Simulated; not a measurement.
# Barriers and T(E) in SiC/GaN/TiC, part 2 of 5

Is SiC/GaN/TiC a contact for electrons or for holes? The semiconductor is SiC zinc blende(111), undoped, with its far face capped by hydrogen, and the metal is TiC rock salt(111), with GaN zinc blende(111) between them (whole bilayers). After relaxation the nearest pair at the metal is Ti–Ga at 3.01 Å, at a slant. The common net has a side of 3.097 Å, which strains the semiconductor by +0.0 %, the layer between by -3.7 % and the metal by +1.1 %, against typed lattice constants near PBE's. The first steps treat the bulk crystals alone.

PBE DFT, plane waves, PAW files (the session's first sound run).

So far. Step 2 (Layer spacing of the electrode, electrode SiC zinc …): Little changed from the start: no atom moved by 0.005 Å and no cell edge by 0.1 %.

### 4. Relaxing the interfaces

System of this step: SiC/GaN/TiC. The cell holds 18 atoms: 5 C, 3 Si, 3 N, 3 Ga, 3 Ti and 1 H. Its edges and angles: a = 3.097 Å, b = 3.097 Å, c = 36.830 Å, α = 90.0°, β = 90.0°, γ = 120.0°. Vacuum lies along c.

The bonds at the contact set its dipole, and with it the barrier heights, so the interface is relaxed first in a short slab. The dipole correction removes the field between the unlike outer faces.

Input file input.yaml:

```yaml
crystal:
  lattice:
    - [3.097, 0.0, 0.0]
    - [-1.5485, 2.6820806755, 0.0]
    - [0.0, 0.0, 36.8298508455]
  atoms:
    - { symbol: C, position: [0.0, 0.0, 0.2172151072] }
    - { symbol: Si, position: [0.33333333, 0.66666667, 0.234380987] }
    - { symbol: C, position: [0.33333333, 0.66666667, 0.2858786263] }
    - { symbol: Si, position: [0.66666667, 0.33333333, 0.3030445061] }
    - { symbol: C, position: [0.66666667, 0.33333333, 0.3545421454] }
    - { symbol: Si, position: [0.0, 0.0, 0.3717080252] }
    - { symbol: "N", position: [0.0, 0.0, 0.4224820565] }
    - { symbol: Ga, position: [0.33333333, 0.66666667, 0.4407805381] }
    - { symbol: "N", position: [0.33333333, 0.66666667, 0.4956759829] }
    - { symbol: Ga, position: [0.66666667, 0.33333333, 0.5139744646] }
    - { symbol: "N", position: [0.66666667, 0.33333333, 0.5688699094] }
    - { symbol: Ga, position: [0.0, 0.0, 0.587168391] }
    - { symbol: Ti, position: [0.33333333, 0.66666667, 0.6481228001] }
    - { symbol: C, position: [0.66666667, 0.33333333, 0.6817883233] }
    - { symbol: Ti, position: [0.0, 0.0, 0.7154538465] }
    - { symbol: C, position: [0.33333333, 0.66666667, 0.7491193696] }
    - { symbol: Ti, position: [0.66666667, 0.33333333, 0.7827848928] }
    - { symbol: H, position: [0.0, 0.0, 0.18734803] }
kpoints:
  mp_grid: { grid: [8, 8, 1] }
scf:
  occupations: { method: fermi_dirac, width: 0.1 }
  max_iter: 150
hamiltonian:
  xc: pbe
efield:
  axis: 3
  dipole_correction: true
relax:
  f_tol: 0.04
  max_steps: 60
output:
  forces: true
```

Started as:

```sh
dft run input.yaml --threads 4 --pin off --max-ram 16384MiB --backend cpu --events-out ev --progress --plain --runs-dir out
```

Numbers of over 12 decimals in the logs are rounded to 6 here.

Output:

```text
[...]
Crystal: 18 atoms, lattice volume = 305.924 Å³
Basis set: ecut = 420 eV, 5943 PW (Γ), exchange–correlation on 48×48×500 points (8 copies of the dense FFT grid, shifted against one another)
Bands: 80, of which v1, the nominal top of the filled ones, is band 62 counted from 1 (61 counted from 0)
Symmetry: 6 space group operations
[...]
k-points: 10 of 64 (time reversal used)
[...]
SCF iter   1: F=—  HF=-23184.245476 eV  |F-HF|=—  |Δ(HF+E_count)|=         —  Δρ=1.57e-2  dr2=1.84e1  ethr=1.77e-3  p=-0.058 e·Å  D=-3.44e-2 V/Å  ΔV_dip=1.27 eV  dr2_dipole=9.19e0  V_vac-E_F(+/−)=4.27/3.00 eV  ⟨swp⟩=8.3  Hψ=4003  notcnv=0  defer=9
efield: sawtooth ramp at fractional position 0.9351 (placed from the atoms, in the widest stretch of the axis that holds none; the zero of the levels goes with the place), width 0.1000; the density the first Hamiltonian is built on has a dipole p = -0.058 e·Å; the dipole correction subtracts the counter field D = -3.44e-2 V/Å, which shifts the + side's vacuum level by +1.27 eV against the − side's; the planar-averaged density in the ramp window peaks in size at 5.8e-5 e/Å³
[...]
SCF iter   2: F=—  HF=-23287.386692 eV  |F-HF|=—  |Δ(HF+E_count)|=    1.03e2  Δρ=2.18e-1  dr2=2.43e4  ethr=1.77e-3  p=-0.639 e·Å  D=-3.78e-1 V/Å  ΔV_dip=13.92 eV  dr2_dipole=2.78e4  V_vac-E_F(+/−)=9.52/-4.40 eV  ⟨swp⟩=24.2  Hψ=9307  notcnv=0  defer=43  recentre
[...]
SCF iter  14: F=-23183.858782 eV  HF=-23183.858788 eV  |F-HF|=5.87e-6  |Δ(HF+E_count)|=   1.03e-5  Δρ=2.23e-5  dr2=4.28e-6  ethr=3.25e-8  p=-0.108 e·Å  D=-6.41e-2 V/Å  ΔV_dip=2.36 eV  dr2_dipole=5.17e-6  V_vac-E_F(+/−)=4.48/2.12 eV  ⟨swp⟩=3.8  Hψ=2945  notcnv=0
WARN: efield: at this solve's end the planar-averaged density reaches 5.47e-5 e/Å³ inside the ramp window [0.9079, 0.0622] (bound 1e-5 e/Å³); the window's nearer edge stands 4.61 Å from this solve's nearest atom along the axis. Its work functions, free energy, forces, stress, dipole, levels and responses can be off, and this figure does not tell by how much. A short vacuum, a low `basis.ecutwfc` or `basis.ecutrho_ratio` and negative occupations (`scf.occupations.method`) can put density there. See the manual's quickstart, § The vacuum guard
SCF 1 converged in 14 iterations: F = -23183.858782 eV  dr2 = 4.28e-6
[...]
relax step   1: F+E_penalty+E_count = -23183.85878209 eV  Δ(F+E_penalty+E_count) = +0.000e0 eV  max|allowed force component| = 2.719e0 eV/Å  Δτ_max = 0.0000 Å  (14 SCF iters, dr2 threshold 4.00e-5 eV, accepted)
[...]
SCF iter   1: F=—  HF=-23184.751804 eV  |F-HF|=—  |Δ(HF+E_count)|=         —  Δρ=1.16e-2  dr2=1.01e0  ethr=8.27e-4  p=-0.108 e·Å  D=-6.41e-2 V/Å  ΔV_dip=2.36 eV  dr2_dipole=9.16e-3  V_vac-E_F(+/−)=4.57/2.21 eV  ⟨swp⟩=1.7  Hψ=3494  notcnv=0  defer=23
efield: sawtooth ramp at fractional position 0.9351 (handed on by an earlier solve), width 0.1000; the density the first Hamiltonian is built on has a dipole p = -0.108 e·Å; the dipole correction subtracts the counter field D = -6.41e-2 V/Å, which shifts the + side's vacuum level by +2.36 eV against the − side's; the planar-averaged density in the ramp window peaks in size at 4.7e-5 e/Å³
[...]
SCF iter   2: F=—  HF=-23184.801761 eV  |F-HF|=—  |Δ(HF+E_count)|=   5.00e-2  Δρ=1.35e-2  dr2=1.71e0  ethr=8.22e-4  p=-0.144 e·Å  D=-8.54e-2 V/Å  ΔV_dip=3.14 eV  dr2_dipole=1.43e-1  V_vac-E_F(+/−)=4.36/1.22 eV  ⟨swp⟩=6.2  Hψ=2070  notcnv=0  defer=25
[...]
SCF iter   8: F=-23184.608787 eV  HF=-23184.608801 eV  |F-HF|=1.41e-5  |Δ(HF+E_count)|=   2.12e-5  Δρ=5.91e-5  dr2=2.54e-5  ethr=7.15e-8  p=-0.116 e·Å  D=-6.87e-2 V/Å  ΔV_dip=2.53 eV  dr2_dipole=7.53e-7  V_vac-E_F(+/−)=4.49/1.96 eV  ⟨swp⟩=4.4  Hψ=2347  notcnv=0
[...]
SCF 2 converged in 8 iterations: F = -23184.608787 eV  dr2 = 2.54e-5
relax step   2: F+E_penalty+E_count = -23184.60878704 eV  Δ(F+E_penalty+E_count) = -7.500e-1 eV  max|allowed force component| = 1.331e0 eV/Å  Δτ_max = 0.1947 Å  (8 SCF iters, dr2 threshold 1.00e-4 eV, accepted)
SCF iter   1: F=—  HF=-23184.907051 eV  |F-HF|=—  |Δ(HF+E_count)|=         —  Δρ=8.87e-3  dr2=1.19e0  ethr=2.88e-3  p=-0.116 e·Å  D=-6.87e-2 V/Å  ΔV_dip=2.53 eV  dr2_dipole=3.01e-3  V_vac-E_F(+/−)=4.56/2.03 eV  ⟨swp⟩=4.2  Hψ=1530  notcnv=0  defer=32
[...]
SCF iter   7: F=-23184.805026 eV  HF=-23184.805028 eV  |F-HF|=1.62e-6  |Δ(HF+E_count)|=   1.74e-5  Δρ=4.67e-5  dr2=1.34e-5  ethr=4.76e-8  p=-0.114 e·Å  D=-6.74e-2 V/Å  ΔV_dip=2.48 eV  dr2_dipole=5.93e-8  V_vac-E_F(+/−)=4.44/1.96 eV  ⟨swp⟩=4.1  Hψ=2292  notcnv=0
[...]
SCF 3 converged in 7 iterations: F = -23184.805026 eV  dr2 = 1.34e-5
relax step   3: F+E_penalty+E_count = -23184.80502605 eV  Δ(F+E_penalty+E_count) = -1.962e-1 eV  max|allowed force component| = 7.763e-1 eV/Å  Δτ_max = 0.1012 Å  (7 SCF iters, dr2 threshold 1.00e-4 eV, accepted)
[...]
relax step   4: F+E_penalty+E_count = -23184.82230116 eV  Δ(F+E_penalty+E_count) = -1.728e-2 eV  max|allowed force component| = 2.862e-1 eV/Å  Δτ_max = 0.0239 Å  (5 SCF iters, dr2 threshold 1.00e-4 eV, accepted)
[...]
relax step   5: F+E_penalty+E_count = -23184.82483685 eV  Δ(F+E_penalty+E_count) = -2.536e-3 eV  max|allowed force component| = 6.091e-2 eV/Å  Δτ_max = 0.0076 Å  (5 SCF iters, dr2 threshold 1.11e-5 eV, accepted)
SCF iter   1: F=—  HF=-23184.825289 eV  |F-HF|=—  |Δ(HF+E_count)|=         —  Δρ=2.44e-4  dr2=7.13e-4  ethr=8.42e-6  p=-0.110 e·Å  D=-6.52e-2 V/Å  ΔV_dip=2.40 eV  dr2_dipole=1.51e-6  V_vac-E_F(+/−)=4.44/2.04 eV  ⟨swp⟩=2.0  Hψ=1171  notcnv=0  defer=26
[...]
SCF iter   7: F=-23184.824940 eV  HF=-23184.824940 eV  |F-HF|=1.97e-9  |Δ(HF+E_count)|=   3.62e-8  Δρ=1.96e-6  dr2=3.95e-8  ethr=8.13e-11  p=-0.110 e·Å  D=-6.50e-2 V/Å  ΔV_dip=2.40 eV  dr2_dipole=2.02e-9  V_vac-E_F(+/−)=4.44/2.04 eV  ⟨swp⟩=5.0  Hψ=2414  notcnv=0
[...]
SCF 6 converged in 7 iterations: F = -23184.824940 eV  dr2 = 3.95e-8
relax step   6: F+E_penalty+E_count = -23184.82493996 eV  Δ(F+E_penalty+E_count) = -1.031e-4 eV  max|allowed force component| = 2.452e-2 eV/Å  Δτ_max = 0.0031 Å  (7 SCF iters, accepted)
NSCF: frozen V_eff on 10 k-points
the band table was solved once a step of the walk had ended and its energy, with any forces and stress, was formed, with the checks that follow a solve (4484 applications of the Hamiltonian). They found nothing against the state; the energy, forces and stress were not computed again (output.eigenvalues in the input reference)
SCF converged after 7 iterations
Free energy (F): -23184.824940 eV
[...]
Internal energy: -23184.698692 eV  (E = F + TS)
E sigma→0 (E₀):  -23184.761816 eV
Entropy (-TS):   -0.126248 eV (-7.014 meV/atom)
Fermi energy:    6.568303 eV
Dipole field:    D = -0.065094 V/Å  (p = -0.110051 e·Å, saw-weighted, corrected)
Work function:   Φ+ = 4.4365 eV   Φ− = 2.0402 eV
Levels:          The Fermi level and band energies are counted from a zero that moves with the ramp; work functions are not
Vacuum region:   at the solve's end the planar-averaged density reaches 5.54e-5 e/Å³ inside the ramp window [0.9079, 0.0622] (bound 1e-5 e/Å³)
[...]
--- Forces (eV/Å), atoms counted from 1 ---
  atom   1  C      0.00000000    -0.00000000     0.00106426
  atom   2  Si     0.00000000     0.00000000    -0.00159462
  atom   3  C     -0.00000000    -0.00000000     0.00509692
  atom   4  Si     0.00000000     0.00000000    -0.00037927
  atom   5  C     -0.00000000    -0.00000000    -0.01214173
  atom   6  Si     0.00000000     0.00000000     0.01553328
  atom   7  N     -0.00000000    -0.00000000    -0.01749772
  atom   8  Ga     0.00000000     0.00000000     0.01896492
  atom   9  N     -0.00000000    -0.00000000     0.00505656
  atom  10  Ga     0.00000000     0.00000000    -0.01442671
  atom  11  N      0.00000000     0.00000000     0.02255882
  atom  12  Ga     0.00000000     0.00000000    -0.02451356
  atom  13  Ti    -0.00000000    -0.00000000     0.00025603
  atom  14  C      0.00000000     0.00000000     0.00352148
  atom  15  Ti     0.00000000     0.00000000    -0.00025203
  atom  16  C     -0.00000000    -0.00000000     0.00025539
  atom  17  Ti     0.00000000     0.00000000    -0.00033353
  atom  18  H      0.00000000     0.00000000    -0.00097134
  max |Σ_I F_I| component: 1.97e-4 eV/Å
--- Band table (eV; the first three rows and the last of 10) ---
  k-point 0: bands = [... 58 lower, 5.4883, 5.4883, 6.0814, 6.9905, 6.9905, 7.1369, 7.7008, 7.9125, ... 14 higher]
  k-point 1: bands = [... 58 lower, 5.2586, 5.2918, 6.1612, 6.6598, 7.1771, 7.1810, 7.6400, 7.9128, ... 14 higher]
  k-point 2: bands = [... 58 lower, 4.8520, 5.2529, 5.7749, 6.3176, 7.2263, 7.6725, 7.7234, 8.2001, ... 14 higher]
  k-point 9: bands = [... 58 lower, 3.8382, 5.2296, 6.3160, 6.7262, 7.1637, 7.6626, 8.2574, 8.3278, ... 14 higher]
--- Relaxed structure (6 steps of the walk, 6 accepted, 0 SCFs on fresh bases) ---
  F+E_penalty+E_count = -23184.82493996 eV   max|allowed force component| = 2.452e-2 eV/Å
  atoms:
    - { symbol: C, position: [0, 0, 0.218143] }
    - { symbol: Si, position: [0.333333, 0.666667, 0.234287] }
    - { symbol: C, position: [0.333333, 0.666667, 0.285801] }
    - { symbol: Si, position: [0.666667, 0.333333, 0.302745] }
    - { symbol: C, position: [0.666667, 0.333333, 0.354549] }
    - { symbol: Si, position: [0, 0, 0.370928] }
    - { symbol: N, position: [0, 0, 0.419277] }
    - { symbol: Ga, position: [0.333333, 0.666667, 0.440706] }
    - { symbol: N, position: [0.333333, 0.666667, 0.492163] }
    - { symbol: Ga, position: [0.666667, 0.333333, 0.513469] }
    - { symbol: N, position: [0.666667, 0.333333, 0.565104] }
    - { symbol: Ga, position: [0, 0, 0.588087] }
    - { symbol: Ti, position: [0.333333, 0.666667, 0.653867] }
    - { symbol: C, position: [0.666667, 0.333333, 0.682326] }
    - { symbol: Ti, position: [0, 0, 0.717136] }
    - { symbol: C, position: [0.333333, 0.666667, 0.753205] }
    - { symbol: Ti, position: [0.666667, 0.333333, 0.780432] }
    - { symbol: H, position: [0, 0, 0.188113] }
```

The job ended after 40 s (4 threads of Arm Neoverse V2, shared host; peak memory 0.97 GiB).

This run has no spin polarisation although its electron count is odd.

Step by step:

```tsv
step	energy less that of the first step (eV)	largest force component (eV/Å)
1	0.0000	2.7193
2	-0.7500	1.3311
3	-0.9462	0.7763
4	-0.9635	0.2862
5	-0.9661	0.0609
6	-0.9662	0.0245
```

The run keeps the 6 symmetry operations that it works with, so distortions that break them were not tested.

The atoms that moved most (Å):

```tsv
atom	dx	dy	dz	length
Ti13	0.000	0.000	0.212	0.212
C16	0.000	0.000	0.150	0.150
N11	0.000	0.000	-0.139	0.139
N9	0.000	0.000	-0.129	0.129
N7	0.000	0.000	-0.118	0.118
Ti17	0.000	0.000	-0.087	0.087
Ti15	0.000	0.000	0.062	0.062
C1	0.000	0.000	0.034	0.034
```

Numbers from this step:

```
free energy  : -23184.8249 eV
Fermi energy : 6.568 eV
```

The largest force component on a free atom ends at 0.025 eV/Å. At one or more of this run's solves the program warned of density in the dipole ramp over its bound, where dipole, forces and levels can be off.

[end of part 2 of 5]

[Logs are printed without paths, hosts, clocks, repeated set-up lines and the standing remarks that a program may print on its own settings, such as how far it seeks lower states.]

[Hosts, paths, dates, database ids (printed as entryN), source tags and the programs' standing remarks are cut or masked in the printed files.]
